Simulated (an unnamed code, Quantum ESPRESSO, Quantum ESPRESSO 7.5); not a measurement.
## W chain with one Au atom in line: ballistic transmission

Wanted: the transmission near the Fermi level and the conductance of this junction: W chain with one Au atom in line.

Program: Quantum ESPRESSO 7.5. Level of theory: plane-wave DFT, PBE, JTH PAW pseudopotentials (cross-check by the unnamed code with PAW datasets). Results are calculated unless marked as measured.

**1. Starting point**

The cell holds 15 atoms: 14 W and 1 Au. Cell: a = 7.500 Å, b = 7.500 Å, c = 34.068 Å, α = 90.0°, β = 90.0°, γ = 90.0°. Regions: left lead, 7 atoms (7 W); channel, 1 atom (1 Au); right lead, 7 atoms (7 W). Vacuum lies along a and b. The structure is stacked along c, and the current runs across the ab planes.

**2. SCF with pw.x**

One periodic cell holds a stretch of lead, the junction and more lead; the atoms stay as built.

Input file scf.in:

```
&control
  prefix = 'scf'
  outdir = './out'
  pseudo_dir = './pseudo'
  calculation = 'scf'
  tprnfor = .true.
/
&system
  ibrav = 0
  nat = 15
  ntyp = 2
  ecutwfc = 45
  ecutrho = 360
  occupations = 'smearing'
  smearing = 'mv'
  degauss = 0.01
/
&electrons
  conv_thr = 1e-07
  mixing_beta = 0.25
  electron_maxstep = 120
  mixing_mode = 'local-TF'
/
ATOMIC_SPECIES
  W   183.8400  W.GGA_PBE-JTH.UPF
  Au  196.9666  Au.GGA_PBE-JTH.UPF
CELL_PARAMETERS angstrom
  7.50000000000000 0.00000000000000 0.00000000000000
  0.00000000000000 7.50000000000000 0.00000000000000
  0.00000000000000 0.00000000000000 34.06760000000000
ATOMIC_POSITIONS crystal
  W   0.500000000000 0.500000000000 0.000000000000
  W   0.500000000000 0.500000000000 0.066045157276
  W   0.500000000000 0.500000000000 0.132090314551
  W   0.500000000000 0.500000000000 0.198135471827
  W   0.500000000000 0.500000000000 0.264180629102
  W   0.500000000000 0.500000000000 0.330225786378
  W   0.500000000000 0.500000000000 0.396270943653
  Au  0.500000000000 0.500000000000 0.466977421362
  W   0.500000000000 0.500000000000 0.537683899071
  W   0.500000000000 0.500000000000 0.603729056347
  W   0.500000000000 0.500000000000 0.669774213622
  W   0.500000000000 0.500000000000 0.735819370898
  W   0.500000000000 0.500000000000 0.801864528173
  W   0.500000000000 0.500000000000 0.867909685449
  W   0.500000000000 0.500000000000 0.933954842724
K_POINTS automatic
  1 1 3 0 0 0
```

Started as:

```sh
$ OMP_NUM_THREADS=1 mpirun -n 4 pw.x -nk 1 -in scf.in > scf.out
```

The program printed:

```text
Program PWSCF v.7.5 starts
[citation notice left out]

     Parallel version (MPI & OpenMP), running on       4 processor cores
     Number of MPI processes:                 4
     Threads/MPI process:                     1

     MPI processes distributed on     1 nodes
[...]
Current dimensions of program PWSCF are:
     Max number of different atomic species (ntypx) = 10
     Max number of k-points (npk) =  40000
     Max angular momentum in pseudopotentials (lmaxx) =  4
     file W.GGA_PBE-JTH.UPF: wavefunction(s)  5S 6S 5P 6P 5D 0D renormalized
     file Au.GGA_PBE-JTH.UPF: wavefunction(s)  6S 0S 6P 0P 5D 0D renormalized
     Message from routine setup:
     using ibrav=0 with symmetry is DISCOURAGED, use correct ibrav instead

     R & G space division:  proc/nbgrp/npool/nimage =       4
     Subspace diagonalization in iterative solution of the eigenvalue problem:
     a serial algorithm will be used

     Parallelization info
     --------------------
     sticks:   dense  smooth     PW     G-vecs:    dense   smooth      PW
     Min        1438     719    181               372930   131891   16713
     Max        1439     720    182               372945   131902   16724
     Sum        5753    2877    725              1491741   527583   66871

     Using Slab Decomposition

     bravais-lattice index     =            0
     lattice parameter (alat)  =      14.1729  a.u.
     unit-cell volume          =   12931.8503 (a.u.)^3
     number of atoms/cell      =           15
     number of atomic types    =            2
     number of electrons       =       207.00
     number of Kohn-Sham states=          125
     kinetic-energy cutoff     =      45.0000  Ry
     charge density cutoff     =     360.0000  Ry
     scf convergence threshold =      1.0E-07
     mixing beta               =       0.2500
     number of iterations used =            8  local-TF  mixing
     Exchange-correlation= SLA PW PBX PBC
                           (   1   4   3   4   0   0   0)

     celldm(1)=  14.172946  celldm(2)=   0.000000  celldm(3)=   0.000000
     celldm(4)=   0.000000  celldm(5)=   0.000000  celldm(6)=   0.000000

     crystal axes: (cart. coord. in units of alat)
               a(1) = (   1.000000   0.000000   0.000000 )
               a(2) = (   0.000000   1.000000   0.000000 )
               a(3) = (   0.000000   0.000000   4.542347 )

     reciprocal axes: (cart. coord. in units 2 pi/alat)
               b(1) = (  1.000000  0.000000  0.000000 )
               b(2) = (  0.000000  1.000000  0.000000 )
               b(3) = (  0.000000  0.000000  0.220151 )

     PseudoPot. # 1 for W  read from file:
     ./pseudo/W.GGA_PBE-JTH.UPF
     Pseudo is Projector augmented-wave + core cor, Zval = 14.0
     Generated using ATOMPAW code
     Shape of augmentation charge: BESSEL
     Using radial grid of 1121 points,  6 beta functions with:
                l(1) =   0
                l(2) =   0
                l(3) =   1
                l(4) =   1
                l(5) =   2
                l(6) =   2
     Q(r) pseudized with 0 coefficients

     PseudoPot. # 2 for Au read from file:
     ./pseudo/Au.GGA_PBE-JTH.UPF
     Pseudo is Projector augmented-wave + core cor, Zval = 11.0
     Generated using ATOMPAW code
     Shape of augmentation charge: SINC**2
     Using radial grid of 1127 points,  6 beta functions with:
                l(1) =   0
                l(2) =   0
                l(3) =   1
                l(4) =   1
                l(5) =   2
                l(6) =   2
     Q(r) pseudized with 0 coefficients

     atomic species   valence    mass     pseudopotential
     W                14.00   183.84000     W ( 1.00)
     Au               11.00   196.96660     Au( 1.00)

      8 Sym. Ops. (no inversion) found

   Cartesian axes

     site n.     atom                  positions (alat units)
         1        W      tau(   1) = (   0.5000000   0.5000000   0.0000000  )
         2        W      tau(   2) = (   0.5000000   0.5000000   0.3000000  )
         3        W      tau(   3) = (   0.5000000   0.5000000   0.6000000  )
         4        W      tau(   4) = (   0.5000000   0.5000000   0.9000000  )
         5        W      tau(   5) = (   0.5000000   0.5000000   1.2000000  )
         6        W      tau(   6) = (   0.5000000   0.5000000   1.5000000  )
         7        W      tau(   7) = (   0.5000000   0.5000000   1.8000000  )
         8        Au     tau(   8) = (   0.5000000   0.5000000   2.1211733  )
         9        W      tau(   9) = (   0.5000000   0.5000000   2.4423467  )
        10        W      tau(  10) = (   0.5000000   0.5000000   2.7423467  )
        11        W      tau(  11) = (   0.5000000   0.5000000   3.0423467  )
        12        W      tau(  12) = (   0.5000000   0.5000000   3.3423467  )
        13        W      tau(  13) = (   0.5000000   0.5000000   3.6423467  )
        14        W      tau(  14) = (   0.5000000   0.5000000   3.9423467  )
        15        W      tau(  15) = (   0.5000000   0.5000000   4.2423467  )

     number of k points=     2  Marzari-Vanderbilt smearing, width (Ry)=  0.0100
                       cart. coord. in units 2pi/alat
        k(    1) = (   0.0000000   0.0000000   0.0000000), wk =   0.6666667
        k(    2) = (   0.0000000   0.0000000   0.0733835), wk =   1.3333333

     Dense  grid:  1491741 G-vectors     FFT dimensions: (  90,  90, 400)

     Smooth grid:   527583 G-vectors     FFT dimensions: (  64,  64, 288)

     Estimated max dynamical RAM per process >       1.64 GB

     Estimated total dynamical RAM >       6.54 GB

     Check: negative core charge=   -0.000003

     Initial potential from superposition of free atoms

     starting charge     206.9921, renormalised to     207.0000

     negative rho (up, down):  3.245E-06 0.000E+00
     Starting wfcs are  270 randomized atomic wfcs
     Checking if some PAW data can be deallocated...

     total cpu time spent up to now is       12.4 secs

     per-process dynamical memory:   328.2 Mb

     Self-consistent Calculation

     iteration #  1     ecut=    45.00 Ry     beta= 0.25
     Davidson diagonalization with overlap
     ethr =  1.00E-02,  avg # of iterations =  2.0

     negative rho (up, down):  3.527E-08 0.000E+00

     total cpu time spent up to now is       27.7 secs

     total energy              =  -11413.08481135 Ry
     estimated scf accuracy    <       7.06613850 Ry

     iteration #  2     ecut=    45.00 Ry     beta= 0.25
[...]
total energy              =  -11412.89527934 Ry
[...]
estimated scf accuracy    <       0.00260691 Ry

     iteration # 11     ecut=    45.00 Ry     beta= 0.25
[...]
c_bands:  2 eigenvalues not converged
[...]
total energy              =  -11412.72149460 Ry
     estimated scf accuracy    <       0.00101686 Ry

     iteration # 12     ecut=    45.00 Ry     beta= 0.25
[...]
total energy              =  -11412.72164274 Ry
     estimated scf accuracy    <       0.00050667 Ry

     iteration # 13     ecut=    45.00 Ry     beta= 0.25
[...]
total energy              =  -11412.72186996 Ry
     estimated scf accuracy    <       0.00014127 Ry

     iteration # 14     ecut=    45.00 Ry     beta= 0.25
[...]
c_bands:  1 eigenvalues not converged
[...]
total energy              =  -11412.72191117 Ry
     estimated scf accuracy    <       0.00007042 Ry

[...]
iteration # 17     ecut=    45.00 Ry     beta= 0.25
[...]
negative rho (up, down):  2.888E-08 0.000E+00

[...]
total energy              =  -11412.72198157 Ry
     estimated scf accuracy    <       0.00001204 Ry

     iteration # 18     ecut=    45.00 Ry     beta= 0.25
[...]
negative rho (up, down):  6.705E-08 0.000E+00

[...]
total energy              =  -11412.72198228 Ry
     estimated scf accuracy    <       0.00000461 Ry

     iteration # 19     ecut=    45.00 Ry     beta= 0.25
[...]
negative rho (up, down):  6.811E-08 0.000E+00

[...]
total energy              =  -11412.72198242 Ry
     estimated scf accuracy    <       0.00000343 Ry

     iteration # 20     ecut=    45.00 Ry     beta= 0.25
[...]
negative rho (up, down):  4.046E-08 0.000E+00

[...]
total energy              =  -11412.72198279 Ry
     estimated scf accuracy    <       0.00000238 Ry

     iteration # 21     ecut=    45.00 Ry     beta= 0.25
[...]
negative rho (up, down):  3.700E-08 0.000E+00

[...]
total energy              =  -11412.72198274 Ry
     estimated scf accuracy    <       0.00000137 Ry

     iteration # 22     ecut=    45.00 Ry     beta= 0.25
[...]
negative rho (up, down):  2.738E-08 0.000E+00

[...]
total energy              =  -11412.72198264 Ry
     estimated scf accuracy    <       0.00000056 Ry

     iteration # 23     ecut=    45.00 Ry     beta= 0.25
[...]
negative rho (up, down):  2.208E-08 0.000E+00

[...]
total energy              =  -11412.72198277 Ry
     estimated scf accuracy    <       0.00000012 Ry

     iteration # 24     ecut=    45.00 Ry     beta= 0.25
[...]
negative rho (up, down):  2.511E-08 0.000E+00

[...]
End of self-consistent calculation

          k = 0.0000 0.0000 0.0000 ( 65845 PWs)   bands (ev):

   -75.3746 -75.3736 -75.3098 -75.2848 -75.2450 -75.2002 -75.1117 -75.0577
   -75.0030 -74.9122 -74.8676 -74.8302 -74.8031 -74.7857 -41.4485 -41.3299
   -41.1354 -40.8701 -40.5562 -40.2002 -39.7821 -39.6466 -39.6466 -39.6461
   -39.6461 -39.5882 -39.5882 -39.5610 -39.5610 -39.5201 -39.5201 -39.4741
   -39.4741 -39.3859 -39.3859 -39.3349 -39.3187 -39.3187 -39.2521 -39.2521
   -39.1615 -39.1615 -39.1134 -39.1134 -39.0727 -39.0727 -39.0444 -39.0444
   -39.0271 -39.0271 -38.9277 -38.4566 -38.0582 -37.7134 -37.4593 -37.2951
    -7.8710  -6.4438  -6.3530  -6.3530  -6.1422  -5.2500  -5.0357  -5.0340
    -4.8015  -4.7649  -4.7649  -4.5667  -4.5667  -4.4906  -4.3212  -4.3212
    -3.8416  -3.8416  -3.6259  -3.5281  -3.4735  -3.4735  -3.3253  -3.2273
    -3.1514  -3.0582  -2.7389  -2.7389  -2.5573  -2.3712  -2.3712  -2.1696
    -2.1365  -2.1233  -2.0955  -2.0580  -2.0308  -1.9709  -1.9415  -1.9152
    -1.7981  -1.7732  -1.5946  -1.5711  -1.4516  -1.4516  -1.4161  -1.3947
    -1.2889  -1.1680  -1.1488  -1.1126  -1.1126  -0.9729  -0.9104  -0.8942
    -0.6098  -0.5955  -0.4139  -0.3131  -0.3023  -0.2360  -0.2360  -0.0398
    -0.0395  -0.0310   0.0064   0.0064   0.0205

          k = 0.0000 0.0000 0.0734 ( 65874 PWs)   bands (ev):

   -75.3745 -75.3736 -75.3098 -75.2848 -75.2449 -75.2002 -75.1116 -75.0578
   -75.0030 -74.9122 -74.8676 -74.8302 -74.8031 -74.7857 -41.4483 -41.3307
   -41.1336 -40.8732 -40.5516 -40.2058 -39.7761 -39.6466 -39.6466 -39.6460
   -39.6460 -39.5881 -39.5881 -39.5610 -39.5610 -39.5202 -39.5202 -39.4741
   -39.4741 -39.3860 -39.3860 -39.3415 -39.3187 -39.3187 -39.2522 -39.2522
   -39.1615 -39.1615 -39.1134 -39.1134 -39.0727 -39.0727 -39.0444 -39.0444
   -39.0271 -39.0271 -38.9217 -38.4614 -38.0543 -37.7161 -37.4579 -37.2955
    -7.8706  -6.4891  -6.3530  -6.3530  -6.0107  -5.4854  -5.0357  -5.0340
    -4.7588  -4.7588  -4.6804  -4.5905  -4.5905  -4.2746  -4.2746  -4.2738
    -3.9194  -3.9194  -3.7173  -3.6278  -3.5168  -3.3647  -3.3647  -3.3436
    -3.0519  -2.8931  -2.8931  -2.7757  -2.6525  -2.4184  -2.1924  -2.1924
    -2.1238  -2.0960  -2.0559  -2.0286  -1.9462  -1.9200  -1.8721  -1.7903
    -1.7653  -1.7090  -1.6574  -1.6574  -1.6069  -1.5837  -1.4013  -1.3875
    -1.3794  -1.1817  -1.1629  -1.0058  -0.9027  -0.9027  -0.8990  -0.8825
    -0.6890  -0.6190  -0.6050  -0.4266  -0.4266  -0.3796  -0.3056  -0.2944
    -0.0460  -0.0375   0.1875   0.1939   0.2107

     the Fermi energy is    -1.3720 ev

!    total energy              =  -11412.72198275 Ry
     total all-electron energy =    -11412.721983 Ry
     estimated scf accuracy    <       0.00000008 Ry
     smearing contrib. (-TS)   =      -0.00099661 Ry
     internal energy E=F+TS    =  -11412.72098614 Ry

     The total energy is F=E-TS. E is the sum of the following terms:
     one-electron contribution =   -2663.87704853 Ry
     hartree contribution      =    1388.46969726 Ry
     xc contribution           =    -404.01484617 Ry
     ewald contribution        =    -301.41039309 Ry
     one-center paw contrib.   =   -9431.88839561 Ry

     convergence has been achieved in  24 iterations

     negative rho (up, down):  2.511E-08 0.000E+00

     Forces acting on atoms (cartesian axes, Ry/au):

     atom    1 type  1   force =     0.00000000    0.00000000    0.02646550
     atom    2 type  1   force =     0.00000000    0.00000000   -0.02473161
     atom    3 type  1   force =     0.00000000    0.00000000    0.01336950
     atom    4 type  1   force =     0.00000000    0.00000000    0.01190753
     atom    5 type  1   force =     0.00000000    0.00000000   -0.06677276
     atom    6 type  1   force =     0.00000000    0.00000000    0.17649937
     atom    7 type  1   force =     0.00000000    0.00000000   -0.18208147
     atom    8 type  2   force =     0.00000000    0.00000000   -0.00002284
     atom    9 type  1   force =     0.00000000    0.00000000    0.18213699
     atom   10 type  1   force =     0.00000000    0.00000000   -0.17660422
     atom   11 type  1   force =     0.00000000    0.00000000    0.06666564
     atom   12 type  1   force =     0.00000000    0.00000000   -0.01183655
     atom   13 type  1   force =     0.00000000    0.00000000   -0.01330664
     atom   14 type  1   force =     0.00000000    0.00000000    0.02471979
     atom   15 type  1   force =     0.00000000    0.00000000   -0.02640825

     Total force =     0.375273     Total SCF correction =     0.000567

[...]
=------------------------------------------------------------------------------=
   JOB DONE.
=------------------------------------------------------------------------------=
```

Run time: 6.3 min. Hardware: 4 MPI ranks of AMD EPYC 7B13 (Zen 3), shared host; peak memory 6.1 GiB; 25 min of CPU time.

Read from the output:

| Property | Result |
| --- | --- |
| free energy | -155277.9930 eV |
| Fermi energy | -1.372 eV |

The program's own clock; routines nest. Time by routine:

```csv
routine,wall time (s),calls
PWSCF,374.9,1
electrons,356.4,1
c_bands,144.8,24
cegterg,138.4,48
sum_band,96.24,24
h_psi,78.22,284
newd,77.36,25
fftw,56.37,33434
vloc_psi,50.9,284
calbec,19.57,340
mix_rho,16.27,24
PAW_pot,15.37,25
h_psi:calbec,13.47,284
init_run,12.13,1
```

The run needed 24 iterations to bring the estimated error under 1e-07 Ry; the largest force on any atom, held or free, is 4.68 eV/Å.

(Part 1 of 4 ends here.)

[Logs are printed without paths, hosts, clocks, repeated set-up lines and the standing remarks that a program may print on its own settings, such as how far it seeks lower states.]

[Hosts, paths, dates, database ids (printed as entryN), source tags and the programs' standing remarks are cut or masked in the printed files.]

[Maps of the electrostatic potential energy from the unnamed code leave out the sawtooth potential of an applied field or a dipole correction, so their vacuum need not be flat; planar profiles and work functions include it.]
